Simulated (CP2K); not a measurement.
# Inner-shell spectrum of propylene carbonate, part 3 of 3

Where do the core excitations of propylene carbonate lie (O K edge), and which settings decide that?

CP2K 2026.2; core excitations of propylene carbonate by linear-response TDDFT with core-valence separation.

So far. Step 4 (GW2X correction, O K edge): Against PBEh(45%) in aug-cc-pVDZ, the leading lines move by +4.77 eV (O4, to 536.74), +5.13 eV (O6, to 533.33) and +4.64 eV (O7, to 536.54). Step 6 (Another basis, O K edge): Against PBEh(45%) in aug-cc-pVDZ, the leading lines move by -0.44 eV (O4, to 531.53), -0.65 eV (O6, to 527.55) and -0.43 eV (O7, to 531.47); the strength of O4's goes from 0.0164 to 0.0242.

## 7. Scalar relativity, O K edge

Level of this step: core excitations by linear-response TDDFT with core-valence separation, all-electron GAPW, PBEh(45%) (CP2K).

Changed: relativity from none to ZORA.

File run.inp:

```
&GLOBAL
  PROJECT mol
  RUN_TYPE ENERGY
  PRINT_LEVEL LOW
  PREFERRED_DIAG_LIBRARY SCALAPACK
&END GLOBAL
&FORCE_EVAL
  &DFT
    BASIS_SET_FILE_NAME EMSL_BASIS_SETS
    POTENTIAL_FILE_NAME POTENTIAL
    AUTO_BASIS RI_XAS MEDIUM
    CHARGE 0
    &MGRID
      CUTOFF 300
      REL_CUTOFF 50
      NGRIDS 5
    &END MGRID
    &QS
      METHOD GAPW
    &END QS
    &POISSON
      PERIODIC NONE
      PSOLVER WAVELET
    &END POISSON
    &SCF
      SCF_GUESS ATOMIC
      EPS_SCF 1.0E-07
      MAX_SCF 60
    &END SCF
    &RELATIVISTIC
      METHOD ZORA
      ZORA_TYPE MP
      TRANSFORMATION ATOM
    &END RELATIVISTIC
    &XC
      &XC_FUNCTIONAL
        &HYB_GGA_XC_PBEH
          _BETA 0.45
        &END HYB_GGA_XC_PBEH
      &END XC_FUNCTIONAL
      &HF
        FRACTION 0.45
        &MEMORY
          MAX_MEMORY 6000
        &END MEMORY
      &END HF
    &END XC
    &XAS_TDP
      &DONOR_STATES
        DEFINE_EXCITED BY_INDEX
        ATOM_LIST 4 6 7
        STATE_TYPES 1s 1s 1s
        N_SEARCH 7
        LOCALIZE
      &END DONOR_STATES
      TAMM_DANCOFF T
      N_EXCITED 30
      GRID O 150 200
      &KERNEL
        RI_REGION 3
        &XC_FUNCTIONAL
          &HYB_GGA_XC_PBEH
            _BETA 0.45
          &END HYB_GGA_XC_PBEH
        &END XC_FUNCTIONAL
        &EXACT_EXCHANGE
          FRACTION 0.45
        &END EXACT_EXCHANGE
      &END KERNEL
    &END XAS_TDP
    &LOCALIZE
    &END LOCALIZE
  &END DFT
  &SUBSYS
    &CELL
      ABC 13 13 13
      PERIODIC NONE
    &END CELL
    &TOPOLOGY
      &CENTER_COORDINATES
      &END CENTER_COORDINATES
    &END TOPOLOGY
    &COORD
      C     1.645085    0.058038    0.402571
      C     0.356833    0.148951   -0.384248
      C    -0.627541   -1.008274   -0.176709
      O    -1.930347   -0.373543   -0.214463
      C    -1.759887    0.975800    0.007241
      O    -2.659694    1.761285    0.144375
      O    -0.427266    1.303946    0.050718
      H     1.441414   -0.065379    1.474201
      H     2.252658    0.959841    0.260167
      H     2.232386   -0.804210    0.056097
      H     0.563142    0.296826   -1.456042
      H    -0.586514   -1.763687   -0.968790
      H    -0.500269   -1.489594    0.804880
    &END COORD
    &KIND C
      BASIS_SET aug-cc-pVDZ
      POTENTIAL ALL
    &END KIND
    &KIND O
      BASIS_SET aug-cc-pVDZ
      POTENTIAL ALL
    &END KIND
    &KIND H
      BASIS_SET aug-cc-pVDZ
      POTENTIAL ALL
    &END KIND
  &END SUBSYS
&END FORCE_EVAL
```

Launch:

```
$ OMP_NUM_THREADS=2 cp2k.psmp -i run.inp -o run.out
```

Numbers of over 12 decimals in the logs are rounded to 6 here.

What it wrote:

```text
 [... SCF ...]
 Total energy:                                              -381.670061
 [...]
  # Start of calculations for donor state of type 1s for atom   6 of kind O
    The following localized MO(s) have been associated with the donor state(s)
    based on the overlap with the components of a minimal STO basis:
                                             Spin   MO index     overlap(sum)
                                                1          3          0.99328
[...]
Mulliken population analysis retricted to the associated MO(s) yields:
                                                  Spin  MO index     charge
                                                     1         1      0.994
    Calculations done:
    First singlet XAS excitation energy (eV):                532.924566
  !===========================================================================!
  !     End of TDDFPT driven X-rays absorption spectroscopy calculations      !
  !===========================================================================!
 ENERGY| Total FORCE_EVAL ( QS ) energy [hartree]           -381.670061
```

Elapsed: 1.8 min, on 2 threads of Intel Xeon Platinum 8375C at 2.90GHz (Ice Lake), shared host; peak memory 2.3 GiB; 3.2 min of CPU time.

Against PBEh(45%) in aug-cc-pVDZ, the leading lines move by +0.95 eV (O4, to 532.92), +0.95 eV (O6, to 529.15) and +0.95 eV (O7, to 532.85).

## 8. A changed run, O K edge

In this try the input is made faulty on purpose, to show what that does.

File run.inp:

```
&GLOBAL
  PROJECT mol
  RUN_TYPE ENERGY
  PRINT_LEVEL LOW
  PREFERRED_DIAG_LIBRARY SCALAPACK
&END GLOBAL
&FORCE_EVAL
  &DFT
    BASIS_SET_FILE_NAME EMSL_BASIS_SETS
    POTENTIAL_FILE_NAME POTENTIAL
    AUTO_BASIS RI_XAS MEDIUM
    CHARGE 0
    &MGRID
      CUTOFF 300
      REL_CUTOFF 50
      NGRIDS 5
    &END MGRID
    &QS
      METHOD GAPW
    &END QS
    &POISSON
      PERIODIC NONE
      PSOLVER WAVELET
    &END POISSON
    &SCF
      SCF_GUESS RESTART
      EPS_SCF 1.0E-07
      MAX_SCF 60
    &END SCF
    &XC
      &XC_FUNCTIONAL
        &HYB_GGA_XC_PBEH
          _BETA 0.45
        &END HYB_GGA_XC_PBEH
      &END XC_FUNCTIONAL
      &HF
        FRACTION 0.45
        &MEMORY
          MAX_MEMORY 6000
        &END MEMORY
      &END HF
    &END XC
    &XAS_TDP
      &DONOR_STATES
        DEFINE_EXCITED BY_INDEX
        ATOM_LIST 4 6 7
        STATE_TYPES 1s 1s 1s
        N_SEARCH 7
        LOCALIZE
      &END DONOR_STATES
      TAMM_DANCOFF T
      N_EXCITED 30
      GRID O 10 15
      &KERNEL
        RI_REGION 3
        &XC_FUNCTIONAL
          &HYB_GGA_XC_PBEH
            _BETA 0.45
          &END HYB_GGA_XC_PBEH
        &END XC_FUNCTIONAL
        &EXACT_EXCHANGE
          FRACTION 0.45
        &END EXACT_EXCHANGE
      &END KERNEL
    &END XAS_TDP
    &LOCALIZE
    &END LOCALIZE
  &END DFT
  &SUBSYS
    &CELL
      ABC 13 13 13
      PERIODIC NONE
    &END CELL
    &TOPOLOGY
      &CENTER_COORDINATES
      &END CENTER_COORDINATES
    &END TOPOLOGY
    &COORD
      C     1.645085    0.058038    0.402571
      C     0.356833    0.148951   -0.384248
      C    -0.627541   -1.008274   -0.176709
      O    -1.930347   -0.373543   -0.214463
      C    -1.759887    0.975800    0.007241
      O    -2.659694    1.761285    0.144375
      O    -0.427266    1.303946    0.050718
      H     1.441414   -0.065379    1.474201
      H     2.252658    0.959841    0.260167
      H     2.232386   -0.804210    0.056097
      H     0.563142    0.296826   -1.456042
      H    -0.586514   -1.763687   -0.968790
      H    -0.500269   -1.489594    0.804880
    &END COORD
    &KIND C
      BASIS_SET aug-cc-pVDZ
      POTENTIAL ALL
    &END KIND
    &KIND O
      BASIS_SET aug-cc-pVDZ
      POTENTIAL ALL
    &END KIND
    &KIND H
      BASIS_SET aug-cc-pVDZ
      POTENTIAL ALL
    &END KIND
  &END SUBSYS
&END FORCE_EVAL
```

What it wrote:

```text
 [... SCF ...]
 Total energy:                                              -381.374751
 [...]
  # Start of calculations for donor state of type 1s for atom   6 of kind O
    The following localized MO(s) have been associated with the donor state(s)
    based on the overlap with the components of a minimal STO basis:
                                             Spin   MO index     overlap(sum)
                                                1          3          0.99576
[...]
Mulliken population analysis retricted to the associated MO(s) yields:
                                                  Spin  MO index     charge
                                                     1         1      0.997
    Calculations done:
    First singlet XAS excitation energy (eV):                531.971945
  !===========================================================================!
  !     End of TDDFPT driven X-rays absorption spectroscopy calculations      !
  !===========================================================================!
 ENERGY| Total FORCE_EVAL ( QS ) energy [hartree]           -381.374751
```

Elapsed: 29 s, on 2 threads; peak memory 2.2 GiB; 53 s of CPU time.

The input has a fault: the atomic grid of the kernel is far too coarse. Against PBEh(45%) in aug-cc-pVDZ, the leading lines move by 0.00 eV (O4, to 531.97), -0.01 eV (O6, to 528.19) and 0.00 eV (O7, to 531.90).

| atom | energy (eV) | states | strength, one atom |
| --- | --- | --- | --- |
| O4 (bonded to 2 C) | 531.97 | 1 | 0.0164 |
|  | 532.05 | 1 | 0.0285 |
|  | 532.95 | 1 | 0.0051 |
|  | 533.84 | 1 | 0.0171 |
| O6 (bonded to C) | 528.19 | 1 | 0.0385 |
|  | 532.99 | 1 | 0.0019 |
|  | 533.07 | 1 | 0.0032 |
|  | 533.10 | 1 | 0.0027 |
| O7 (bonded to 2 C) | 531.90 | 1 | 0.0163 |
|  | 532.18 | 1 | 0.0314 |
|  | 532.94 | 1 | 0.0051 |
|  | 533.65 | 1 | 0.0048 |

## 9. The O K edge level by level

| level | exact exchange (%) | O4 (eV) | O6 (eV) | O7 (eV) |
| --- | --- | --- | --- | --- |
| PBE | 0 | 512.10 | 510.29* | 512.05 |
| PBEh(45%) | 45 | 531.97 | 528.20 | 531.90 |
| PBEh(45%) + GW2X | 45 | 536.74 | 533.33 | 536.54 |

Leading lines; a star marks one with a weaker line over the strength cut below it.

## 10. Outcome

| Quantity | Value |
| --- | --- |
| O 1s ionisation energy, PBEh(45%) + GW2X | O4 539.63, O6 537.96 and O7 539.45 eV |
| O K edge, leading lines, PBEh(45%) + GW2X | O4 536.74 eV, O6 533.33 eV and O7 536.54 eV |

**Reading.** ZORA raises the O K line by 0.95 eV in this basis. At the O K edge the leading line of O4 moves from 512.1 eV (PBE) to 532.0 eV (PBEh(45%)); with GW2X it lies at 536.7 eV (PBEh(45%)). At PBEh(45%) + GW2X the leading lines run from O6 (bonded to C) to O4 (bonded to 2 C) over 3.41 eV. Lines are vertical, at one geometry, with no vibrational structure. GW2X ionisation energies and lines can be off by 1 to 2 eV either way, and a good line position may hide errors that cancel. These values hold no scalar relativity, about 0.4 eV for O 1s. Rydberg lines, and the discretised continuum above threshold, depend on the basis and the box.

[Banner, clock and machine lines of the logs are left out without a mark of their own.]

[Logs are printed without paths, hosts, clocks, repeated set-up lines and the standing remarks that a program may print on its own settings, such as how far it seeks lower states.]

[Hosts, paths, dates, database ids (printed as entryN), source tags and the programs' standing remarks are cut or masked in the printed files.]
